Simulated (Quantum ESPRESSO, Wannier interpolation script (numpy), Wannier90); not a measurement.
# Spin Hall response of 1T HfTe2 monolayer, part 2 of 3

How well does 1T HfTe2 monolayer turn a charge current into a spin current?

Quantum ESPRESSO and Wannier90; PBE, plane waves, spinors with spin–orbit coupling; Wannier interpolation.

So far. Step 3 (Relaxation): Over 8 geometries the lattice constant goes from 3.962 to 3.974 Å and the thickness between the outer atoms from 3.56 to 3.54 Å; the total force ends at 0.014 eV/Å. Step 4 (SCF on spinors): The run, held to time reversal, converged; its Fermi energy lies at 1.23 eV on this program's zero.

## Step 8: Wannier90

Level of this step: PBE plane-wave DFT on spinors with spin-orbit coupling, PseudoDojo norm-conserving fully relativistic potentials; Wannier functions (Wannier90).

The subspace is chosen for smoothness across the zone with the frozen states kept; with no localisation steps the functions are the projections of the trial orbitals on that subspace.

w.win

```
num_wann = 28
num_bands = 94
exclude_bands = 1-28
dis_win_max = 18.1
dis_froz_max = 4.23
dis_num_iter = 100
dis_conv_tol = 1e-7
dis_mix_ratio = 0.8
num_iter = 0
conv_tol = 1e-6
conv_window = 4
num_print_cycles = 50
guiding_centres = true
spinors = true
spn_formatted = true
write_u_matrices = true
begin projections
f=-0.000000,-0.000000,0.500000:s;d
f=0.333333,0.666667,0.606683:s;p
f=0.666667,0.333333,0.393317:s;p
end projections
begin unit_cell_cart
ang
 3.97432349 0.00000000 0.00000000
 -1.98716175 3.44186511 0.00000000
 0.00000000 0.00000000 16.61000000
end unit_cell_cart
begin atoms_frac
Hf -0.00000000 -0.00000000 0.50000000
Te 0.33333333 0.66666667 0.60668289
Te 0.66666667 0.33333333 0.39331711
end atoms_frac
mp_grid = 4 4 1
begin kpoints
 0.0000000000 0.0000000000 0.0000000000
 0.0000000000 0.2500000000 0.0000000000
 0.0000000000 0.5000000000 0.0000000000
 ... (the rest of the uniform mesh)
end kpoints
```

Launch:

```
$ OMP_NUM_THREADS=1 mpirun -n 4 wannier90.x w > wannier90.out
```

The log of the run:

```text
[excerpt: banners, tables of k-points and intermediate centres left out]
                                    SYSTEM
                                    ------
                              Lattice Vectors (Ang)
                    a_1     3.974323   0.000000   0.000000
                    a_2    -1.987162   3.441865   0.000000
                    a_3     0.000000   0.000000  16.610000
                   Unit Cell Volume:     227.20961  (Ang^3)
                        Reciprocal-Space Vectors (Ang^-1)
                    b_1     1.580945   0.912759  -0.000000
                    b_2     0.000000   1.825518   0.000000
                    b_3     0.000000  -0.000000   0.378277
 *----------------------------------------------------------------------------*
 |   Site       Fractional Coordinate          Cartesian Coordinate (Ang)     |
 +----------------------------------------------------------------------------+
 | hf   1   0.00000   0.00000   0.50000   |    0.00000   0.00000   8.30500    |
 | te   1   0.33333   0.66667   0.60668   |   -0.00000   2.29458  10.07700    |
 | te   2   0.66667   0.33333   0.39332   |    1.98716   1.14729   6.53300    |
 *----------------------------------------------------------------------------*
                                ------------
                                K-POINT GRID
                                ------------
             Grid size =  4 x  4 x  1      Total points =   16
 *---------------------------------- MAIN ------------------------------------*
 |  Number of Wannier Functions               :                28             |
 |  Number of Objective Wannier Functions     :                28             |
[... cut ...]
 | Iter  Delta Spread     RMS Gradient      Spread (Ang^2)            |<-- CONV
 +--------------------------------------------------------------------+<-- CONV
 Initial State
      0     0.585E+02     0.0000000000       58.5302063790             <-- CONV
 Final State
  WF centre and spread    1  (  0.000001,  0.000000,  8.305001 )     2.62111026
  WF centre and spread    2  ( -0.000001, -0.000000,  8.304998 )     2.62111025
  WF centre and spread    3  ( -0.000000,  0.000000,  8.305000 )     2.40489660
  WF centre and spread    4  (  0.000000,  0.000000,  8.305000 )     2.40489660
  WF centre and spread    5  (  0.000000,  0.000000,  8.305000 )     1.66042472
  WF centre and spread    6  ( -0.000000, -0.000000,  8.305000 )     1.66042472
  WF centre and spread    7  ( -0.000000,  0.000000,  8.305000 )     1.66042415
  WF centre and spread    8  (  0.000000, -0.000000,  8.305000 )     1.66042415
  WF centre and spread    9  (  0.000000,  0.000000,  8.305000 )     2.00401473
  WF centre and spread   10  ( -0.000000, -0.000000,  8.305000 )     2.00401473
  WF centre and spread   11  (  0.000000, -0.000000,  8.305000 )     2.00401356
  WF centre and spread   12  ( -0.000000,  0.000000,  8.305000 )     2.00401357
  WF centre and spread   13  ( -0.000018,  2.294587, 10.062981 )     1.45732312
  WF centre and spread   14  ( -0.000018,  2.294587, 10.062981 )     1.45732355
  WF centre and spread   15  ( -0.000000,  2.294577, 10.105216 )     2.40781842
  WF centre and spread   16  ( -0.000000,  2.294577, 10.105216 )     2.40781936
  WF centre and spread   17  (  0.000019,  2.316162, 10.030369 )     2.29496973
  WF centre and spread   18  (  0.000019,  2.316163, 10.030369 )     2.29497114
  WF centre and spread   19  ( -0.000000,  2.271810, 10.030369 )     2.29499638
  WF centre and spread   20  ( -0.000000,  2.271809, 10.030368 )     2.29499796
  WF centre and spread   21  (  1.987180,  1.147278,  6.547019 )     1.45732349
  WF centre and spread   22  (  1.987180,  1.147278,  6.547019 )     1.45732306
  WF centre and spread   23  (  1.987162,  1.147288,  6.504784 )     2.40781924
  WF centre and spread   24  (  1.987162,  1.147288,  6.504784 )     2.40781830
  WF centre and spread   25  (  1.987143,  1.125703,  6.579631 )     2.29497102
  WF centre and spread   26  (  1.987143,  1.125703,  6.579631 )     2.29496961
  WF centre and spread   27  (  1.987162,  1.170056,  6.579632 )     2.29499775
  WF centre and spread   28  (  1.987162,  1.170056,  6.579631 )     2.29499618
  Sum of centres and spreads ( 15.897294, 27.534921,232.539999 )    58.53020636
         Spreads (Ang^2)       Omega I      =    44.347527000
        ================       Omega D      =     0.082038014
                               Omega OD     =    14.100641365
    Final Spread (Ang^2)       Omega Total  =    58.530206379
 Writing checkpoint file w.chk... done
 *---------------------------------------------------------------------------*
 |                               PLOTTING                                    |
 *---------------------------------------------------------------------------*
 All done: wannier90 exiting
```

Numbers from this step:

```
gauge-invariant spread : 44.35 Å²
diagonal spread        : 0.08204 Å²
off-diagonal spread    : 14.10 Å²
total spread           : 58.53 Å²
```

## Step 9: Check of the interpolation

Before any sum the model is held against the path.

w.win

```
(the same file with)
geninterp = true
```

Launch:

```
$ OMP_NUM_THREADS=1 postw90.x w > geninterp.out
```

The log of the run:

```text
[excerpt: banners, tables of k-points and intermediate centres left out]
                                    SYSTEM
                                    ------
                              Lattice Vectors (Ang)
                    a_1     3.974323   0.000000   0.000000
                    a_2    -1.987162   3.441865   0.000000
                    a_3     0.000000   0.000000  16.610000
                   Unit Cell Volume:     227.20961  (Ang^3)
                        Reciprocal-Space Vectors (Ang^-1)
                    b_1     1.580945   0.912759  -0.000000
                    b_2     0.000000   1.825518   0.000000
                    b_3     0.000000  -0.000000   0.378277
 *----------------------------------------------------------------------------*
 |   Site       Fractional Coordinate          Cartesian Coordinate (Ang)     |
 +----------------------------------------------------------------------------+
 | hf   1   0.00000   0.00000   0.50000   |    0.00000   0.00000   8.30500    |
 | te   1   0.33333   0.66667   0.60668   |   -0.00000   2.29458  10.07700    |
 | te   2   0.66667   0.33333   0.39332   |    1.98716   1.14729   6.53300    |
 *----------------------------------------------------------------------------*
 *-------------------------------- POSTW90 -----------------------------------*
 |  Number of Wannier Functions               :                28             |
 |  Number of electrons per state             :                 1             |
 |  Scissor shift applied to conduction bands :             0.000             |
 |  Number of valence bands                   :       not defined             |
 |  Fermi energy (eV)                         :             0.000             |
 |  Output verbosity (1=low, 5=high)          :                 1             |
[... cut ...]
 *----------------------------------------------------------------------------*
 *----------------------------------------------------------------------------*
 *------------------------Generic Band Interpolation--------------------------*
 |  Compute Properties at given k-points      :                 T             |
 |  Calculate band gradients                  :                 F             |
 |  Write data into a single file             :                 T             |
 *----------------------------------------------------------------------------*
 *---------------------------------- K-MESH ----------------------------------*
 +----------------------------------------------------------------------------+
 |                    Distance to Nearest-Neighbour Shells                    |
 |                    ------------------------------------                    |
 |          Shell             Distance (Ang^-1)          Multiplicity         |
 |          -----             -----------------          ------------         |
 +----------------------------------------------------------------------------+
 | The b-vectors are chosen automatically                                     |
 | The following shells are used:                       1,  2                 |
 +----------------------------------------------------------------------------+
 |                        Shell   # Nearest-Neighbours                        |
 |                        -----   --------------------                        |
 |                          1               2                                 |
 |                          2               6                                 |
 +----------------------------------------------------------------------------+
 | Completeness relation is fully satisfied [Eq. (B1), PRB 56, 12847 (1997)]  |
 +----------------------------------------------------------------------------+
 |                  b_k Vectors (Ang^-1) and Weights (Ang^2)                  |
 |                  ----------------------------------------                  |
 |            No.         b_k(x)      b_k(y)      b_k(z)        w_b           |
 |            ---        --------------------------------     --------        |
 +----------------------------------------------------------------------------+
 |                           b_k Directions (Ang^-1)                          |
 |                           -----------------------                          |
 |            No.           x           y           z                         |
 |            ---        --------------------------------                     |
 +----------------------------------------------------------------------------+
 Reading restart information from file w.chk :
 written on   at 00:02:21 ... done
 *---------------------------------------------------------------------------*
 |                      Generic Band Interpolation routines                  |
 *---------------------------------------------------------------------------*
 |                                All done.                                  |
 *---------------------------------------------------------------------------*
 *===========================================================================*
 *===========================================================================*
 All done: postw90 exiting
```

Wannier model against the run's bands. The electronic bands at the labelled points (eV, zero at the Fermi level; # counts the bands kept):

```tsv
point	#9	#10	#11	#12	#13	#14	#15	#16
Γ	0.03	0.03	0.65	0.65	0.78	0.78	0.92	0.92
halfway	-1.28	-1.28	-0.73	-0.73	0.39	0.39	1.93	1.93
M	-1.99	-1.99	-1.00	-1.00	0.01	0.01	2.30	2.30
halfway	-2.29	-2.29	-1.80	-1.80	0.87	0.87	2.22	2.22
K	-2.16	-2.16	-2.12	-2.12	1.61	1.61	1.96	1.96
halfway	-1.73	-1.73	-1.01	-1.01	1.02	1.02	1.49	1.49
Γ	0.03	0.03	0.65	0.65	0.78	0.78	0.92	0.92
```

The same for DFT:

```tsv
point	#9	#10	#11	#12	#13	#14	#15	#16
Γ	0.03	0.03	0.65	0.65	0.78	0.78	0.92	0.92
M	-1.99	-1.99	-1.00	-1.00	0.01	0.01	2.30	2.30
K	-2.18	-2.18	-2.16	-2.16	1.50	1.50	1.93	1.93
Γ	0.03	0.03	0.65	0.65	0.78	0.78	0.92	0.92
```

Read from the output:

```
miss along the path near the Fermi energy, r.m.s.  : 0.0218 eV
miss along the path near the Fermi energy, largest : 0.0932 eV
```

## Step 10: Berry-phase sums

Now the model is summed over the zone. Several meshes show the convergence; the finer ones use the symmetry of the state to skip equivalent points.

A script takes Wannier90's subspace and gauge as they are, with no iterations of its own, and reads the exact spin matrices. Pairs of states closer than 0.02 eV are damped in the spin and orbital sums (the key broadening serves the optics alone). Meshes are rounded to multiples of the Wannier mesh, and the results are averaged over the point group, which imposes its zeros and equalities. The cell holds 16.6 Å along the normal, vacuum included. Logs give S/cm of that cell; tables and results give the sheet's conductance, and components with a current or field along the normal have no meaning.

berry.in

```
seed = w
model = wannier90
reduce_mesh = true
fermi_energy = 1.22814
temperature = 100
threads = 4
electrons = 16
meshes = 48 48 1  100 100 1  152 152 1
outer_window = -10.91 18.1
frozen_window = -10.91 4.23
broadening = 0.05
filled_bands = 16
```

Launch:

```
$ python berry.py berry.in
```

The log of the run:

```text
Wannier interpolation of Berry-phase quantities

 bands 94, functions 28, k-points 16 (4 4 1), neighbours 8
 states in the outer window: 84 to 92; frozen: 22 to 22
 subspace: Omega_I = 44.3475 A^2 [...]; least singular value of the projections 3.03e-01; [...]; share on the trial orbitals 0.9383
 total spread 58.5302 A^2
   n      centre (A)                     spread (A^2)
   1    0.0000    0.0000    8.3050     2.6211
   2    0.0000    0.0000    8.3050     2.6211
   3    0.0000    0.0000    8.3050     2.4049
   4    0.0000    0.0000    8.3050     2.4049
   5    0.0000    0.0000    8.3050     1.6604
   6    0.0000    0.0000    8.3050     1.6604
[...]
sums are averaged over 24 operations of the point group (12 with time reversal)
 Fermi level of the model for 16 electrons at 100 K: 1.2900 eV (+62 meV from the typed one)
 model ready after 1 s

 anomalous Hall conductivity at the Fermi level (S/cm)
   mesh            T = 0: yz          zx          xy    |  T: yz          zx          xy       seconds   points summed
   48   48    1          0.0         0.0         0.0  |         0.0         0.0         0.0       0.8      2304
  100  100    1          0.0         0.0         0.0  |         0.0         0.0         0.0       0.4      1040
  152  152    1          0.0         0.0         0.0  |         0.0         0.0         0.0       0.8      2240
 mesh 48 48 1: spin Hall z:xy x:yz y:zx       2.9       0.8       2.8; orbital    -139.7      38.7    -406.2; Nernst   0.000   0.000   0.000
 mesh 100 100 1: spin Hall z:xy x:yz y:zx       6.4       0.7       2.7; orbital    -136.6      39.0    -405.6; Nernst   0.000   0.000   0.000
 mesh 152 152 1: spin Hall z:xy x:yz y:zx       4.9       0.7       2.7; orbital    -137.4      38.9    -405.1; Nernst   0.000   0.000   0.000
 largest part removed by the averaging on the shifted mesh 48 48 1 (noise of model and mesh): ahc 0, shc 1, ohc 2

 at the Fermi level, T = 100 K: states below 16.001, density of states 1.110 /eV a cell
[...]
plasma energies xx yy zz (eV):    1.561    1.561    0.000
[...]
spin Hall conductivity ((hbar/e) S/cm); rows current, columns field
   x        24.1        0.0        0.0
             0.0      -24.1        0.7
             0.0       -2.7        0.0
   y         0.0      -24.1       -0.7
           -24.1        0.0        0.0
             2.7        0.0        0.0
   z         0.0        4.9        0.0
            -4.9        0.0        0.0
             0.0        0.0        0.0
 orbital (atom-centred) Hall conductivity ((hbar/e) S/cm); rows current, columns field
   x      -233.3        0.0        0.0
             0.0      233.3       38.9
             0.0      405.1        0.0
   y         0.0      233.3      -38.9
           233.3        0.0        0.0
          -405.1        0.0        0.0
   z         0.0     -137.4        0.0
           137.4        0.0        0.0
             0.0        0.0        0.0
[...]
hybrid Wannier centres of the lowest 16 bands of the model
   normal  place   least direct gap (eV)   Z2
   b3      0.0          0.134                  0

 done after 3 s
```

Run time: 3.5 s. Hardware: 4 threads; peak memory 0.14 GiB.

Counting electrons on the dense mesh moves the Fermi energy by +62 meV from the typed one; the mesh and smearing of the self-consistent run and the miss of the model all enter. All sums of the script use the moved value.

The model follows the run's bands within 1.5 eV of the Fermi energy to 22 meV r.m.s. and 93 meV at worst, inside the 50 and 400 meV that were set as limits.

On the meshes from coarse to fine the spin Hall component z:xy at 100 K reads 0.012, 0.027 and 0.021 (hbar/e) e²/h. The value is small, and the last step changes it by about 0.006.

The hybrid Wannier centre by k along the second vector; 7 of 16 lines; values in fraction of the first vector:

```tsv
k along the second vector	1	2	3	4	5	6	7
0.00	0.265	0.265	0.301	0.301	0.325	0.325	0.434
0.05	0.233	0.261	0.289	0.308	0.325	0.328	0.418
0.10	0.232	0.258	0.29	0.296	0.328	0.33	0.421
0.15	0.239	0.259	0.288	0.291	0.33	0.332	0.423
0.20	0.249	0.265	0.286	0.291	0.332	0.333	0.425
0.25	0.262	0.272	0.285	0.289	0.333	0.334	0.426
0.30	0.275	0.28	0.287	0.288	0.334	0.335	0.427
0.35	0.282	0.284	0.289	0.292	0.337	0.338	0.428
0.40	0.283	0.286	0.295	0.297	0.342	0.343	0.428
0.45	0.285	0.286	0.299	0.3	0.347	0.348	0.429
0.50	0.285	0.285	0.301	0.301	0.349	0.349	0.43
0.55	0.285	0.286	0.299	0.3	0.347	0.348	0.429
0.60	0.283	0.286	0.295	0.297	0.342	0.343	0.428
0.65	0.282	0.284	0.289	0.292	0.337	0.338	0.428
0.70	0.275	0.28	0.287	0.288	0.334	0.335	0.427
0.75	0.262	0.272	0.285	0.289	0.333	0.334	0.426
0.80	0.249	0.265	0.286	0.291	0.332	0.333	0.425
0.85	0.239	0.259	0.288	0.291	0.33	0.332	0.423
0.90	0.232	0.258	0.29	0.296	0.328	0.33	0.421
0.95	0.233	0.261	0.289	0.308	0.325	0.328	0.418
1.00	0.265	0.265	0.301	0.301	0.325	0.325	0.434
```

The flow of the hybrid Wannier centres of the lowest 16 bands gives Z₂ = 0; the Fermi energy cuts bands, so no quantised response follows.

T = 100 K, mesh [152, 152, 1]. Table of spin Hall conductivity, z:xy by shift of the Fermi energy, zero at the neutral filling:

```tsv
shift of the Fermi energy (eV)	spin Hall conductivity, z:xy ((hbar/e) e²/h)
-1.50	0.208
-1.40	0.268
-1.35	0.279
-1.25	0.301
-1.20	0.307
-1.10	0.316
-1.00	0.353
-0.95	0.367
-0.85	0.408
-0.75	0.446
-0.70	0.459
-0.60	0.469
-0.55	0.466
-0.45	0.446
-0.35	0.405
-0.30	0.372
-0.20	0.289
-0.10	0.172
-0.05	0.098
0.00	0.021
0.05	-0.041
0.10	-0.097
0.20	-0.187
0.30	-0.244
0.35	-0.259
0.45	-0.262
0.55	-0.192
0.60	-0.106
0.70	-0.119
0.75	-0.221
0.85	-0.468
0.95	-0.43
1.00	-0.387
1.10	-0.348
1.20	-0.352
1.25	-0.337
1.35	-0.28
1.40	-0.242
1.50	-0.052
```

(Continued in part 3 of 3.)

[Logs and program files are shortened in this print: banners, set-up blocks, solver, clock and traceback lines can be left out without a mark of their own.]

[Logs are printed without paths, hosts, clocks, repeated set-up lines and the standing remarks that a program may print on its own settings, such as how far it seeks lower states.]

[Hosts, paths, dates, database ids (printed as entryN), source tags and the programs' standing remarks are cut or masked in the printed files.]

[Where a cell is said to come from a database of computed structures, the database is the Materials Project.]

[Lattice constants of own cells that a recipe calls measured were typed without a cited source.]

[This study's Quantum ESPRESSO runs used version 7.5.]
